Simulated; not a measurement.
Records of electronic-structure calculations.

**Simulated STM of Au(100)-(3x1)-Sb, bridge site**

The cell holds 13 atoms: 12 Au and 1 Sb. Its edges and angles: a = 8.655 Å, b = 2.885 Å, c = 25.525 Å, α = 90.0°, β = 90.0°, γ = 90.0°. Vacuum lies along c.

```yaml
method: plane-wave DFT, r2SCAN, built-in PAW; Tersoff-Hamann images (and 1 further level or step)
program: unnamed code
settings_of_one_run: cutoff 500 eV, 8×20×1 k-mesh, Fermi-Dirac occupations, smearing width 0.05 eV, surface Au(100)-(3x1)-Sb, bridge site, biases (-0.1, -0.5, -1, 0.1, 0.5, 1) V, heights (3, 5) Å, PAW set soft 2
cost: 4 runs, 24 min in all on 4 threads of Arm Neoverse V1, shared host (the runs of this entry)
notes: The program’s warnings: xc potential rough in thin density. Windows of 0.1 eV or less hold few states of the mesh, so their images are sensitive to sampling. The in-plane cell was held at the value typed in, not relaxed. Spin-orbit coupling is left out, which matters for the bands of elements this heavy.
work_function: 4.41 eV
filled_states_sample_bias_minus_0p1_v_setpoint_the_mean_density_at_5_a: corrugation 1.7 Å, highest over Sb
filled_states_sample_bias_minus_0p5_v_setpoint_the_mean_density_at_5_a: corrugation 1.9 Å, highest over Sb
filled_states_sample_bias_minus_1_v_setpoint_the_mean_density_at_5_a: corrugation 1.9 Å, highest over Sb
empty_states_sample_bias_plus_0p1_v_setpoint_the_mean_density_at_5_a: corrugation 1.6 Å, highest over Sb
empty_states_sample_bias_plus_0p5_v_setpoint_the_mean_density_at_5_a: corrugation 1.5 Å, highest over Sb
empty_states_sample_bias_plus_1_v_setpoint_the_mean_density_at_5_a: corrugation 1.5 Å, highest over Sb
```

The bright spots lie over Sb in the filled states and over Sb in the empty states, with corrugations from 1.5 to 1.9 Å. Between 3 and 5 Å the density falls as exp(−2κz) with κ from 1.20 to 1.30 Å⁻¹, so the current drops by a factor of 11 to 13 per ångström.

[Logs are printed without paths, hosts, clocks, repeated set-up lines and the standing remarks that a program may print on its own settings, such as how far it seeks lower states.]

[Hosts, paths, dates, database ids (printed as entryN), source tags and the programs' standing remarks are cut or masked in the printed files.]
